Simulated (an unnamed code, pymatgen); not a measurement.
# What cell gives these lines?

A single-phase powder gives the lines below with X-rays of λ = 0.7293 Å. Its formula is NaFe.

Calculated pattern (pymatgen): kinematic powder X-ray diffraction, neutral independent atoms without anomalous dispersion, Lorentz-polarisation factor of an unpolarised beam without monochromator, no thermal factor. Listed are lines of intensity 1 or more between 0° and 25°, the first 20.

| 2θ (°) | I |
| --- | --- |
| 7.589 | 58.3 |
| 8.985 | 98.8 |
| 11.317 | 54.2 |
| 12.250 | 1.4 |
| 14.828 | 44.6 |
| 14.862 | 5.5 |
| 15.212 | 1.6 |
| 16.810 | 6.7 |
| 17.056 | 100.0 |
| 17.393 | 24.8 |
| 18.025 | 29.1 |
| 18.467 | 54.6 |
| 18.968 | 44.8 |
| 19.091 | 4.2 |
| 20.769 | 19.4 |
| 20.853 | 52.9 |
| 22.487 | 8.6 |
| 22.746 | 49.0 |
| 22.904 | 3.9 |
| 23.419 | 1.4 |

Find the lattice, the cell and the symmetry.

The lines index on orthorhombic axes, where 1/d² = h²/a² + k²/b² + l²/c². Least squares over the listed lines gives 1/a² = 0.011534, 1/b² = 0.021405 and 1/c² = 0.040171 Å⁻².

```
2θ (°)  1/d² obs  hkl  1/d² calc
 7.589   0.03294  110    0.03294
 8.985   0.04614  200    0.04614
11.317   0.07311  111    0.07311
12.250   0.08562  020    0.08562
14.828   0.12522  310    0.12521
14.862   0.12579  021    0.12579
15.212   0.13175  220    0.13176
16.810   0.16068  002    0.16068
17.056   0.16538  311    0.16539
17.393   0.17193  221    0.17193
18.025   0.18455  400    0.18455
18.467   0.19363  112    0.19362
18.968   0.20418  130    0.20418
19.091   0.20681  202    0.20682
20.769   0.24435  131    0.24435
20.853   0.24631  022    0.24631
22.487   0.28591  312    0.28590
22.746   0.29244  222    0.29244
22.904   0.29647  330    0.29646
23.419   0.30976  510    0.30977
```

Cell: a = 9.3111 Å, b = 6.8350 Å, c = 4.9893 Å; volume 317.5 Å³. The axes may be named in another order, which changes the symbols below.

All indices obey h+k=2n, so the lattice is C-centred (C). Further conditions: h0l: l=2n (conditions on zones mark glide planes, those on rows screw axes). Absences alone leave Cmc2_1, C2cm and Cmcm; intensities must choose among them.

In the model, 8 formula units of NaFe fill the cell, 19.8 Å³ a site, density 3.30 g/cm³.

The pattern was computed from this structure, NaFe, Cmcm (no. 63):

```csv
site,atom,x,y,z
4c,Fe,1/2,0.7761,3/4
4a,Fe,0,0,0
8g,Na,0.6832,0.8453,1/4
```

A made-up structure: cell and coordinates come from a PBEsol relaxation of a made-up starting structure.

Measured cost of the runs behind these results (NaFe), all on 4 threads of Arm Neoverse V2, shared host:

| program | run | level | atoms | k-mesh | cutoff | wall time |
| --- | --- | --- | --- | --- | --- | --- |
| pymatgen | X-ray powder pattern | – | – | – | – | 1.1 s |
| unnamed code | cell relaxation | PBEsol, spin-polarised | 8 | 5×5×5 | 420 eV | 2.1 min |

[Logs are printed without paths, hosts, clocks, repeated set-up lines and the standing remarks that a program may print on its own settings, such as how far it seeks lower states.]

[A formula made up here can match a known compound.]
